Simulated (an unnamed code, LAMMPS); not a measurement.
## Finding the fault: amorphous polyacrylonitrile (as short chains C14N4H18) at 360 K (108 atoms)

Program: the unnamed code. The cell: 42 C, 12 N and 54 H.

Contents of input.yaml:

```yaml
crystal:
  lattice:
    - [10.34621, 0.0, 0.0]
    - [0.0, 10.34621, 0.0]
    - [0.0, 0.0, 10.34621]
  atoms:
    - { symbol: C, position: [0.29437, 0.84302, 0.92806] }
    - { symbol: C, position: [0.23245, 0.87163, 0.05946] }
    - { symbol: C, position: [0.1596, 0.74777, 0.11587] }
    - { symbol: C, position: [0.24125, 0.67466, 0.20964] }
    - { symbol: "N", position: [0.31842, 0.63169, 0.2732] }
    - { symbol: C, position: [0.03895, 0.79598, 0.17901] }
    - { symbol: C, position: [0.9358, 0.83356, 0.07671] }
    - { symbol: C, position: [0.8923, 0.96998, 0.10923] }
    - { symbol: "N", position: [0.85146, 0.06772, 0.14753] }
    - { symbol: C, position: [0.81622, 0.74732, 0.10289] }
    - { symbol: C, position: [0.73874, 0.71776, 0.98262] }
    - { symbol: C, position: [0.81826, 0.63532, 0.89845] }
    - { symbol: "N", position: [0.89002, 0.58698, 0.82095] }
    - { symbol: C, position: [0.60989, 0.64896, 0.02102] }
    - { symbol: C, position: [0.59368, 0.55472, 0.1305] }
    - { symbol: C, position: [0.61832, 0.61596, 0.25177] }
    - { symbol: "N", position: [0.64305, 0.66631, 0.35] }
    - { symbol: C, position: [0.68158, 0.43535, 0.10987] }
    [... 84 atom lines left out ...]
    - { symbol: H, position: [0.3006, 0.15215, 0.54941] }
    - { symbol: H, position: [0.43787, 0.23562, 0.46883] }
    - { symbol: H, position: [0.22782, 0.29765, 0.39504] }
    - { symbol: H, position: [0.1339, 0.09636, 0.40196] }
    - { symbol: H, position: [0.09216, 0.16544, 0.2428] }
    - { symbol: H, position: [0.19342, 0.03384, 0.27015] }
kpoints:
  mp_grid: { grid: [1, 1, 1] }
hamiltonian:
  xc: pbe
  dispersion: d4
scf:
  occupations: { method: fermi_dirac, width: 0.025 }
  eigensolver: { kind: { support_functions: { accuracy: medium, radius: 2.0 } } }
  max_iter: 50
output:
  forces: true
```

Launch:

```
dft run input.yaml --threads 4 --pin off --max-ram 8192MiB --backend cpu --events-out ev --progress --plain --runs-dir out
```

Log:

```text
Warning: scf.eigensolver.kind.support_functions: disabling space-group detection — the functions' gradient is summed over unrotated k-points, so no spatial operation reduces the k-mesh or symmetrises the density; time reversal is kept, so that k and −k are solved as one point where they differ and the mesh holds both, and exact exchange and, on two spinor components, a DFT+U term hold to it where the run has them: [...]
settings of this run that can trade accuracy for cost: scf.eigensolver.kind.support_functions [...]
Engine: dft, aarch64-unknown-linux-gnu
Pseudopotentials: kind: paw
Pseudopotential: C, paw, valence charge 4, recommended cutoff 420 eV (normal), C.paw
Pseudopotential: N, paw, valence charge 5, recommended cutoff 420 eV (normal), N.paw
Pseudopotential: H, paw, valence charge 1, recommended cutoff 420 eV (normal), H.paw
[... 5 lines on functional and potentials left out ...]
Error: SCF: the radius of support functions is under 3.22 Å, the least for these sites at the functions' level (scf.eigensolver.kind.support_functions.accuracy). Use scf.eigensolver.kind: auto, or type scf.eigensolver.kind.support_functions.radius at least as long, [...]
```

The job ended after 3.2 s (4 threads of Arm Neoverse V2, shared host; peak memory 0.23 GiB).

**Question.** What is wrong with this input, and how is it mended?

A radius far too short: support_functions.accuracy = "medium" and support_functions.radius = 2.0.

The fix is to leave the radius at the level's default.

The run ended with an error.

[Logs are printed without paths, hosts, clocks, repeated set-up lines and the standing remarks that a program may print on its own settings, such as how far it seeks lower states.]

[Hosts, paths, dates, database ids (printed as entryN), source tags and the programs' standing remarks are cut or masked in the printed files.]
